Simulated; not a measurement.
**From PBE to G0W0: MoSTe/MoSTe (bilayer of trigonal-prismatic sheets)**

How far does one-shot GW move the PBE gap of MoSTe/MoSTe (bilayer of trigonal-prismatic sheets)?

Calculated with an electronic-structure code; PBE, then G0W0 on it, plane waves, PAW.

## Step 1: Starting point

The cell holds 6 atoms: 2 Mo, 2 S and 2 Te. Cell: a = 3.367 Å, b = 3.367 Å, c = 46.700 Å, α = 90.0°, β = 90.0°, γ = 120.0°. Regions: layer 1 (MoSTe), 3 atoms (1 Mo, 1 S and 1 Te); layer 2 (MoSTe), 3 atoms (1 Mo, 1 S and 1 Te). Vacuum lies along c.

The start is a generated structure, not a measured one. At the settings of the band run the largest force is still 0.15 eV/Å. Spin-orbit coupling is left out unless a step names it. The Coulomb interaction is cut off across the vacuum.

## Step 2: Relaxing the structure

Gaps follow bond lengths, so the structure is brought to rest first.

This step: DFT, PBE-D3(BJ), plane waves, PAW; PAW set soft_1.

Input file input.yaml:

```yaml
crystal:
  lattice:
    - [3.3675, 0.0, 0.0]
    - [-1.68375, 2.9163405472, 0.0]
    - [0.0, 0.0, 46.7]
  atoms:
    - { symbol: Mo, position: [0.3333333333, 0.6666666667, 0.4316916488] }
    - { symbol: S, position: [0.6666666667, 0.3333333333, 0.4678800857] }
    - { symbol: Te, position: [0.6666666667, 0.3333333333, 0.395503212] }
    - { symbol: Mo, position: [0.3333333333, 0.6666666667, 0.5683083512] }
    - { symbol: S, position: [0.6666666667, 0.3333333333, 0.5321199143] }
    - { symbol: Te, position: [0.6666666667, 0.3333333333, 0.604496788] }
  periodic: [true, true, false]
kpoints:
  mp_grid: { grid: [9, 9, 1] }
hamiltonian:
  xc: pbe
  dispersion: d3bj
  pseudopotentials: { kind: paw, paw: { folder: soft_1 } }
scf:
  occupations: { method: fermi_dirac, width: 0.02 }
relax:
  f_tol: 0.01
  max_steps: 100
  cell: {}
output:
  write_density: true
  write_potential: true
  elf: true
  volumetric_format: npy
```

Launch:

```sh
$ dft run input.yaml --threads 8 --pin off --max-ram 17510MiB --backend cpu --events-out ev --progress --plain --runs-dir out
```

Numbers of over 12 decimals in the logs are rounded to 6 here.

What it wrote:

```text
Engine: dft, aarch64-unknown-linux-gnu
Pseudopotentials: kind: paw
Pseudopotential: Mo, paw, valence charge 14, recommended cutoff 420 eV (normal), soft_1/Mo.paw
Pseudopotential: S, paw, valence charge 6, recommended cutoff 420 eV (normal), soft_1/S.paw
Pseudopotential: Te, paw, valence charge 16, recommended cutoff 420 eV (normal), soft_1/Te.paw
Functional definition: PBE
  parameter kappa = 0.804
  parameter beta = 0.066725
  exchange = pbe_x(kappa = kappa, mu = beta*pi^2/3)
  correlation = pbe_c(beta = beta)
Crystal: 6 atoms, lattice volume = 458.630 Å³
Basis set: ecut = 420 eV, 9025 PW (Γ), exchange–correlation on 48×48×640 points (8 copies of the dense FFT grid, shifted against one another)
Bands: 44, of which v1, the nominal top of the filled ones, is band 36 counted from 1 (35 counted from 0)
Symmetry: 12 space group operations
Space group: P-6m2 (ITA 187), of the structure as read, at distance tolerance 7.7e-5 Å
k-points: 12 of 81 (time reversal used)
Non-local potential: Mo, projectors of the file, l = 0: 3, l = 1: 2, l = 2: 2, l = 3: 1
Non-local potential: S, projectors of the file, l = 0: 2, l = 1: 2, l = 2: 1
Non-local potential: Te, projectors of the file, l = 0: 2, l = 1: 2, l = 2: 2, l = 3: 1
PAW form: soft (Blöchl's): semilocal exchange-correlation on the pseudo side does not see the compensation charge
PAW one-centre angular grid: Mo, 590 points (default); XC on 64 Gauss nodes
PAW one-centre angular grid: S, 110 points (default); XC on 64 Gauss nodes
PAW one-centre angular grid: Te, 590 points (default); XC on 64 Gauss nodes
Initial density: superposition of atomic densities (neutral atoms: chi_scale 0, normalization atom)
Initial wavefunctions: pseudopotential atomic-orbital guess
Functional: x = pbe(κ = 0.804, μ = 0.219515), c = pbe(β = 0.066725)
SCF iter   1: F=—  HF=-25682.577512 eV  |F-HF|=—  |Δ(HF+E_count)|=         —  Δρ=3.60e-2  dr2=1.08e1  ethr=3.10e-3  ⟨swp⟩=20.8  Hψ=4110  notcnv=0
preconditioner: auto → Resta (q_TF=auto, 2.004 Å⁻¹)  ε∞=2.7  [insulator: Δε(μ)=1.062 eV  Ē_g=7.884 eV  σ=0.020 eV  W_gap=1.00  n_scr=28 (ndim 8)  ℏωp=10.4 eV  f_vac=0.698  D(μ)=0.00/eV (n_scr^D=0)  ε∞_Penn≈2.7  vacuum switching on, ρ_ref=4.5e-3 e/Å³]
SCF iter   2: F=—  HF=-25682.308891 eV  |F-HF|=—  |Δ(HF+E_count)|=   2.69e-1  Δρ=3.14e-2  dr2=2.05e1  ethr=3.10e-3  ⟨swp⟩=4.5  Hψ=1422  notcnv=0  defer=34
preconditioner: auto → LDOS  [metal: Δε(μ)=0.036 eV  Ē_g=7.052 eV  σ=0.020 eV  W_gap=0.42  n_scr=28 (ndim 8)  ℏωp=10.4 eV  f_vac=0.698  D(μ)=2.88/eV (n_scr^D=14)  β→1.0]
SCF iter   3: F=—  HF=-25680.566095 eV  |F-HF|=—  |Δ(HF+E_count)|=    1.74e0  Δρ=7.68e-3  dr2=5.85e-1  ethr=3.10e-3  ⟨swp⟩=4.2  Hψ=1157  notcnv=0  defer=29
SCF iter   4: F=—  HF=-25681.004791 eV  |F-HF|=—  |Δ(HF+E_count)|=   4.39e-1  Δρ=9.74e-3  dr2=5.57e0  ethr=8.13e-4  ⟨swp⟩=5.7  Hψ=1449  notcnv=0  defer=27  recentre
SCF iter   5: F=—  HF=-25680.511657 eV  |F-HF|=—  |Δ(HF+E_count)|=   4.93e-1  Δρ=2.87e-3  dr2=9.36e-2  ethr=8.13e-4  ⟨swp⟩=5.2  Hψ=1307  notcnv=0  defer=34
SCF iter   6: F=—  HF=-25680.508155 eV  |F-HF|=—  |Δ(HF+E_count)|=   3.50e-3  Δρ=7.03e-4  dr2=3.72e-3  ethr=1.30e-4  ⟨swp⟩=3.0  Hψ=895  notcnv=0  defer=36
SCF iter   7: F=—  HF=-25680.508838 eV  |F-HF|=—  |Δ(HF+E_count)|=   6.83e-4  Δρ=2.26e-4  dr2=1.70e-4  ethr=5.17e-6  ⟨swp⟩=3.6  Hψ=1137  notcnv=0  defer=36
SCF iter   8: F=—  HF=-25680.509052 eV  |F-HF|=—  |Δ(HF+E_count)|=   2.14e-4  Δρ=4.75e-5  dr2=8.64e-6  ethr=2.37e-7  ⟨swp⟩=3.2  Hψ=1004  notcnv=0  defer=36
SCF iter   9: F=—  HF=-25680.508962 eV  |F-HF|=—  |Δ(HF+E_count)|=   8.97e-5  Δρ=9.23e-6  dr2=3.02e-7  ethr=1.20e-8  ⟨swp⟩=3.5  Hψ=1143  notcnv=0  defer=36
SCF iter  10: F=-25680.508963 eV  HF=-25680.508963 eV  |F-HF|=1.13e-9  |Δ(HF+E_count)|=   9.75e-7  Δρ=1.55e-6  dr2=1.89e-8  ethr=1.39e-10  ⟨swp⟩=16.0  Hψ=5250  notcnv=0
SCF 1 converged in 10 iterations: F = -25680.508963 eV  dr2 = 1.89e-8
  greatest PAW one-centre occupation: 0.999 electrons in one spin orbital (limit 2), on the Mo atom at site 3 (counted from 0), in its partial waves of l = 0
relax step   1: F+E_penalty+E_count = -25680.50896328 eV  Δ(F+E_penalty+E_count) = +0.000e0 eV  max|allowed force component| = 5.276e0 eV/Å  Δτ_max = 0.0000 Å  P = +0.694 N/m  Ω = 458.630 Å³  fix = [c, alpha, beta]  reactions: c +0.000 N/m  (10 SCF iters, dr2 threshold 1.00e-7 eV, accepted)
[... from here on, the SCF cycles and remarks between the steps are left out ...]
relax step   2: F+E_penalty+E_count = -25681.49340298 eV  Δ(F+E_penalty+E_count) = -9.844e-1 eV  max|allowed force component| = 1.728e0 eV/Å  Δτ_max = 0.1968 Å  P = -3.879 N/m  Ω = 458.921 Å³  energy of the carried Pulay correction = -1.551e-5 eV  fix = [c, alpha, beta]  reactions: c -0.000 N/m  (9 SCF iters, dr2 threshold 6.00e-7 eV, accepted)
relax step   3: F+E_penalty+E_count = -25681.71966974 eV  Δ(F+E_penalty+E_count) = -2.263e-1 eV  max|allowed force component| = 4.118e-1 eV/Å  Δτ_max = 0.1933 Å  P = -1.782 N/m  Ω = 450.396 Å³  energy of the carried Pulay correction = +4.434e-4 eV  fix = [c, alpha, beta]  reactions: c -0.000 N/m  (9 SCF iters, dr2 threshold 6.00e-7 eV, accepted)
relax step   4: F+E_penalty+E_count = -25681.73314248 eV  Δ(F+E_penalty+E_count) = -1.347e-2 eV  max|allowed force component| = 1.884e-1 eV/Å  Δτ_max = 0.0304 Å  P = +0.588 N/m  Ω = 446.585 Å³  energy of the carried Pulay correction = +6.514e-4 eV  fix = [c, alpha, beta]  reactions: c +0.000 N/m  (8 SCF iters, dr2 threshold 6.00e-7 eV, accepted)
relax step   5: F+E_penalty+E_count = -25681.73560387 eV  Δ(F+E_penalty+E_count) = -2.461e-3 eV  max|allowed force component| = 1.676e-2 eV/Å  Δτ_max = 0.0153 Å  P = +0.007 N/m  Ω = 447.210 Å³  energy of the carried Pulay correction = +6.171e-4 eV  fix = [c, alpha, beta]  reactions: c +0.000 N/m  (7 SCF iters, dr2 threshold 6.00e-7 eV, accepted)
relax step   6: F+E_penalty+E_count = -25681.73561147 eV  Δ(F+E_penalty+E_count) = -7.603e-6 eV  max|allowed force component| = 1.023e-2 eV/Å  Δτ_max = 0.0101 Å  P = -0.006 N/m  Ω = 447.248 Å³  energy of the carried Pulay correction = +6.151e-4 eV  fix = [c, alpha, beta]  reactions: c -0.000 N/m  (8 SCF iters, dr2 threshold 1.76e-8 eV, accepted)
relax step   7: F+E_penalty+E_count = -25681.73563333 eV  Δ(F+E_penalty+E_count) = -2.186e-5 eV  max|allowed force component| = 1.143e-3 eV/Å  Δτ_max = 0.0038 Å  P = +0.005 N/m  Ω = 447.281 Å³  energy of the carried Pulay correction = +6.132e-4 eV  fix = [c, alpha, beta]  reactions: c +0.000 N/m  (7 SCF iters, dr2 threshold 6.54e-9 eV, accepted)
relax step   8: F+E_penalty+E_count = -25681.73503159 eV  Δ(F+E_penalty+E_count) = +6.017e-4 eV  max|allowed force component| = 1.174e-3 eV/Å  Δτ_max = 0.0000 Å  P = +0.005 N/m  Ω = 447.281 Å³  fix = [c, alpha, beta]  reactions: c +0.000 N/m  stress off target by 5.29e-3 N/m on what of the cell is left free  SCF on the basis re-selected at this cell (its energy is not comparable with the rows above)  (8 SCF iters)
basis re-selected at this cell: Δ(F+E_penalty+E_count) = +6.017e-4 eV, ΔP = -0.000 N/m vs the last step (what re-selecting the basis moved, of the pressure what is left beyond the Pulay correction that the steps carried, after the strain that the cell walked since its last selection, with what the two solves' SCF thresholds leave and, on support functions, any second-order correction that the steps lacked; it is no m [...]
WARN: The input density's exchange-correlation potential varies sharply where the density is thin. Do not read a vacuum level from v_tot or v_xc, or from such a field of the output density. On a cell that repeats whose density bears no net charge and no dipole along the vacuum's axis use v_es (v_loc + v_h of the components); under efield.dipole_correction with no amplitude use v_es + v_field, which holds any external [...]
SCF converged after 8 iterations
Free energy (F): -25681.735032 eV
Harris-Foulkes:  -25681.735032 eV  (|F-HF|=5.46e-11)
Internal energy: -25681.735032 eV  (E = F + TS)
E sigma→0 (E₀):  -25681.735032 eV
Entropy (-TS):   -0.000000 eV (-0.000 meV/atom)
Fermi energy:    -3.578281 eV
--- Per-component energies (eV) ---
  E_band       = -1894.464581
  E_kinetic    = 1402.711816
  E_local      = -351381.185639  (includes V_loc(G=0)·N_el)
  E_nonlocal   = 499.776851
  E_hartree    = 174763.484566
  E_xc         = -775.715476
  E_vxc        = -809.518147  (∫ρ·V_xc dr)
  E_paw        = -16984.943335  (= ΣΔE_a)
  E_vpaw       = -1133.218278  (= ΣTr[D̂ρ^β])
  E_aug_tail   = 0.000273  (compensation charges beyond the density's cutoff)
  E_ewald      = 166796.538590
  E_disp       = -2.402677  (pairwise vdW)
  E_smearing   = -0.000000  (= −TS)
  E_closure    = 0.000000  (closes the sum)
  Σ components = -25681.735032   (vs F -25681.735032, Δ=0.00e0)
--- Forces (eV/Å), atoms counted from 1 ---
  atom   1  Mo     0.00000000     0.00000000    -0.00117438
  atom   2  S      0.00000000    -0.00000000     0.00051993
  atom   3  Te    -0.00000000    -0.00000000    -0.00041969
  atom   4  Mo     0.00000000     0.00000000     0.00117438
  atom   5  S      0.00000000    -0.00000000    -0.00051993
  atom   6  Te    -0.00000000    -0.00000000     0.00041969
  max |Σ_I F_I| component: 5.55e-17 eV/Å
--- 2D stress c σ (N/m, compression-positive) ---
        0.005287       0.000000       0.000000
        0.000000       0.005287       0.000000
        0.000000       0.000000       0.000000
  P = ½ c Tr σ = 0.0053 N/m
--- Band table (eV; the first three rows and the last of 12) ---
  k-point 0: bands = [... 32 lower, -5.3434, -5.3434, -4.8122, -3.8505, -1.8630, -1.8630, -1.7648, -1.7648, ... 4 higher]
  k-point 1: bands = [... 32 lower, -5.4831, -5.4797, -4.8055, -4.0433, -2.1327, -1.9053, -1.7998, -1.7099, ... 4 higher]
  k-point 2: bands = [... 32 lower, -5.5459, -5.5449, -5.1218, -4.6739, -2.9685, -2.8517, -2.1086, -2.0416, ... 4 higher]
  k-point 11: bands = [... 32 lower, -6.7109, -6.3097, -4.7535, -4.7440, -3.2350, -3.2340, -2.3741, -2.1809, ... 4 higher]
  the weakly bound empty levels are not read free of the cell's end (no_gap_told)
--- Relaxed structure (7 steps of the walk, 7 accepted, 1 SCFs on fresh bases) ---
  F+E_penalty+E_count = -25681.73503159 eV   max|allowed force component| = 1.174e-3 eV/Å   (the final SCF, on the basis selected at the relaxed cell)
  cell:  # Å, volume = 447.2811 Å³
    - [3.325573, 0.0, 0.0]
    - [-1.662787, 2.880031, 0.0]
    - [0.0, 0.0, 46.7]
  atoms:
    - { symbol: Mo, position: [0.333333, 0.666667, 0.431213] }
    - { symbol: S, position: [0.666667, 0.333333, 0.462817] }
    - { symbol: Te, position: [0.666667, 0.333333, 0.390289] }
    - { symbol: Mo, position: [0.333333, 0.666667, 0.568787] }
    - { symbol: S, position: [0.666667, 0.333333, 0.537183] }
    - { symbol: Te, position: [0.666667, 0.333333, 0.609711] }
```

The job ended after 29 s (8 threads of Arm Neoverse V1, shared host; peak memory 1.3 GiB).

The steps of the relaxation:

```csv
step,energy less that of the first step (eV),largest force component (eV/Å),volume (Å³)
1,0.0000,5.2760,458.63
2,-0.9844,1.7284,458.92
3,-1.2107,0.4118,450.40
4,-1.2242,0.1884,446.58
5,-1.2266,0.0168,447.21
6,-1.2266,0.0102,447.25
7,-1.2267,0.0011,447.28
8*,-1.2261,0.0012,447.28
```

Relaxation steps marked * repeat the geometry before them on a plane-wave basis chosen anew for their cell, so energy and pressure can jump there.

Forces are held to the 12 operations that the run works with; a distortion that breaks them can't arise in this run.

```csv
cell as run,before,after,change
a (Å),3.367,3.326,-1.2 %
b (Å),3.367,3.326,-1.2 %
```

The atoms that moved most (Å, along periodic axes as changes of fractional coordinates times the final cell, across vacuum about the mean position):

```csv
atom,dx,dy,dz,length
Te3,0.000,0.000,-0.243,0.243
Te6,0.000,0.000,0.243,0.243
S5,0.000,0.000,0.236,0.236
S2,0.000,0.000,-0.236,0.236
Mo1,0.000,0.000,-0.022,0.022
Mo4,0.000,0.000,0.022,0.022
```

The relaxed structure:

```cif
data_structure
_symmetry_space_group_name_H-M 'P 1'
_symmetry_Int_Tables_number 1
_cell_length_a 3.3256
_cell_length_b 3.3256
_cell_length_c 46.7000
_cell_angle_alpha 90.000
_cell_angle_beta 90.000
_cell_angle_gamma 120.000
_cell_volume 447.28
loop_
_atom_site_label
_atom_site_type_symbol
_atom_site_fract_x
_atom_site_fract_y
_atom_site_fract_z
_atom_site_occupancy
Mo1 Mo 0.33333 0.66667 0.43121 1
S2 S 0.66667 0.33333 0.46282 1
Te3 Te 0.66667 0.33333 0.39029 1
Mo4 Mo 0.33333 0.66667 0.56879 1
S5 S 0.66667 0.33333 0.53718 1
Te6 Te 0.66667 0.33333 0.60971 1
```

## Step 3: Bands along the symmetry lines

The cheap functional maps the bands first; the places of the edges decide which points the dearer methods must see.

This step: DFT, PBE, plane waves, PAW; PAW set soft_1.

The cell differs from the one that the last finished run ended in (c 46.700 → 43.700 Å).

Input file input.yaml:

```yaml
crystal:
  lattice:
    - [3.3255730885, 0.0, 0.0]
    - [-1.6627865443, 2.8800307768, 0.0]
    - [0.0, 0.0, 43.7]
  atoms:
    - { symbol: Mo, position: [0.3333333333, 0.6666666667, 0.4264912392] }
    - { symbol: S, position: [0.6666666667, 0.3333333333, 0.460264441] }
    - { symbol: Te, position: [0.6666666667, 0.3333333333, 0.3827576964] }
    - { symbol: Mo, position: [0.3333333333, 0.6666666667, 0.5735087608] }
    - { symbol: S, position: [0.6666666667, 0.3333333333, 0.539735559] }
    - { symbol: Te, position: [0.6666666667, 0.3333333333, 0.6172423036] }
  periodic: [true, true, false]
kpoints:
  mp_grid: { grid: [6, 6, 1] }
  band_path:
    path:
      - [0, 0, 0]
      - [0.5, 0, 0]
      - [0.3333333333333, 0.3333333333333, 0]
      - [0, 0, 0]
    npoints: 10
hamiltonian:
  xc: pbe
  pseudopotentials: { kind: paw, paw: { folder: soft_1 } }
scf:
  occupations: { method: fermi_dirac, width: 0.02 }
  n_extra_bands: 6
output:
  eigenvalues: true
  forces: true
  stress: true
  write_density: true
  write_potential: true
  elf: true
  volumetric_format: npy
```

What it wrote:

```text
[...]
Crystal: 6 atoms, lattice volume = 418.548 Å³
Basis set: ecut = 420 eV, 8295 PW (Γ), exchange–correlation on 48×48×600 points (8 copies of the dense FFT grid, shifted against one another)
Bands: 42, of which v1, the nominal top of the filled ones, is band 36 counted from 1 (35 counted from 0)
Symmetry: 12 space group operations
[...]
k-points: 7 of 36 (time reversal used)
[...]
SCF iter   1: F=—  HF=-25681.604515 eV  |F-HF|=—  |Δ(HF+E_count)|=         —  Δρ=3.70e-2  dr2=1.08e1  ethr=3.10e-3  ⟨swp⟩=16.6  Hψ=2042  notcnv=0
[...]
SCF iter  12: F=-25679.330981 eV  HF=-25679.330981 eV  |F-HF|=3.75e-9  |Δ(HF+E_count)|=   6.29e-8  Δρ=1.08e-6  dr2=7.68e-9  ethr=1.07e-10  ⟨swp⟩=11.4  Hψ=2588  notcnv=0
SCF 1 converged in 12 iterations: F = -25679.330981 eV  dr2 = 7.68e-9
[...]
NSCF: frozen V_eff on 31 k-points
SCF converged after 12 iterations
Free energy (F): -25679.330981 eV
[...]
Internal energy: -25679.330981 eV  (E = F + TS)
E sigma→0 (E₀):  -25679.330981 eV
Entropy (-TS):   -0.000000 eV (-0.000 meV/atom)
Fermi energy:    -3.589055 eV
[...]
--- Forces (eV/Å), atoms counted from 1 ---
  atom   1  Mo    -0.00000000     0.00000000    -0.03680230
  atom   2  S      0.00000000     0.00000000     0.02215221
  atom   3  Te    -0.00000000    -0.00000000    -0.14671276
  atom   4  Mo     0.00000000     0.00000000     0.03680230
  atom   5  S      0.00000000     0.00000000    -0.02215221
  atom   6  Te    -0.00000000     0.00000000     0.14671276
  max |Σ_I F_I| component: 5.55e-17 eV/Å
--- 2D stress c σ (N/m, compression-positive) ---
        4.138192       0.000000       0.000000
        0.000000       4.138192       0.000000
        0.000000       0.000000       0.000000
  P = ½ c Tr σ = 4.1382 N/m
--- Band table (eV; the first three rows and the last of 7) ---
  k-point 0: bands = [... 32 lower, -5.3446, -5.3446, -4.8138, -3.8521, -1.8641 (-1.8641°), -1.8641 (-1.8641°), -1.7659, -1.7659, ... 2 higher]
  k-point 1: bands = [... 32 lower, -5.5599, -5.5585, -4.9104, -4.3214, -2.5231, -2.4281, -2.1011, -1.8872, ... 2 higher]
  k-point 2: bands = [... 32 lower, -5.5119, -5.2627, -5.2516, -5.1413, -3.0773, -2.9741, -2.5417, -2.5046, ... 2 higher]
  k-point 6: bands = [... 32 lower, -6.7120, -6.3108, -4.7539, -4.7444, -3.2366, -3.2356, -2.3753, -2.1821, ... 2 higher]
  ° read free of the cell's end (the report's vacuum.weakly_bound_levels)
```

The job ended after 6.7 s (8 threads; peak memory 1.3 GiB).

This step gave:

```yaml
filled_bands: 36
gap: 0.5228 eV
valence_top_at: Γ
conduction_bottom_at: k = (0.200, 0.200, 0.000)
least_direct_gap: 1.450 eV
cell_height: 43.7 Å
thickness_between_outer_atoms: 10.25 Å
ionisation_potential_top_face: 3.852 eV
electron_affinity_top_face: 3.329 eV
```

The gap is indirect, with the least direct gap 0.93 eV higher.

The electronic bands at the labelled points (eV, zero at the top of the highest nominally filled band):

```csv
point,band 33,band 34,band 35,band 36,band 37,band 38,band 39,band 40
Γ,-1.49,-1.49,-0.96,0.00,1.99,1.99,2.09,2.09
halfway,-1.65,-1.65,-1.40,-0.99,0.77,0.89,1.62,1.68
M,-1.51,-1.12,-1.11,-1.09,1.16,1.17,1.22,1.28
halfway,-2.73,-2.39,-0.98,-0.86,0.90,0.92,1.59,1.69
K,-2.86,-2.46,-0.90,-0.89,0.62,0.62,1.48,1.67
halfway,-2.17,-2.13,-1.13,-0.89,0.56,0.69,1.36,1.41
Γ,-1.49,-1.49,-0.96,0.00,1.99,1.99,2.09,2.09
```

Valence density in the ca plane at fractional y = 0.333, with atoms of S and Te within 0.2 Å of it. It is the smooth field of the valence electrons, not physical close to the nuclei.

Ten steps, logarithmic in the rise over the least value, from '0' (0 e/Å³) to '9' (16 e/Å³), each cell a mean:
```
00000000000123443222223333210001333322222344
00000000000136886321224444310013444432123578
00000000000247997421234324421013433432123699
00000000000236996321234434320013433432123689
00000000000124664322223443210012344332222466
00000000000112332222222332100001223222222233
00000000000011122223322111000000111223322222
00000000000001111123332110000000011123322111
00000000000012222222222221100000122222222222
```
Columns run along c (16.0 Å, from fractional 0.26 to 0.63 of the cell), rows up along a (3.3 Å). Atoms in or near the plane, at fractional coordinates: S at (0.46, 0.67), Te at (0.38, 0.67), S at (0.54, 0.67), Te at (0.62, 0.67).

ELF in the ca plane at fractional y = 0.333, with atoms of S and Te within 0.2 Å of it. It is the smooth field of the valence electrons, not physical close to the nuclei.

Ten even steps from '0' (0.00) to '9' (0.93), each cell a mean:
```
00000000000001468754456422478888610588887421
00000000000014688631135422686589811799557632
00000000000025798620014423671069921797016732
00000000000024788620024422673279821798237732
00000000000013578753245422588799711699788522
00000000000001246665555322257776400367776322
00000000000000012334442123223321000012332233
00000000000000001123332123212110000001121133
00000000000000124555554222235654200135653222
```
Columns run along c (16.0 Å, from fractional 0.22 to 0.59 of the cell), rows up along a (3.3 Å). Atoms in or near the plane, at fractional coordinates: S at (0.46, 0.67), Te at (0.38, 0.67), S at (0.54, 0.67).

(Part 1 of 2 ends here.)

[Paths, hosts, dates, memory and timing lines, banners, echoed tables and standing remarks are left out of the program output.]

[Logs are printed without paths, hosts, clocks, repeated set-up lines and the standing remarks that a program may print on its own settings, such as how far it seeks lower states.]

[Runs of the session that timed out or met a known fault of the program may be left out.]

[Cells called generated may have been cut or substituted from an entry of the Crystallography Open Database or the Materials Project.]

[Hosts, paths, dates, database ids (printed as entryN), source tags and the programs' standing remarks are cut or masked in the printed files.]
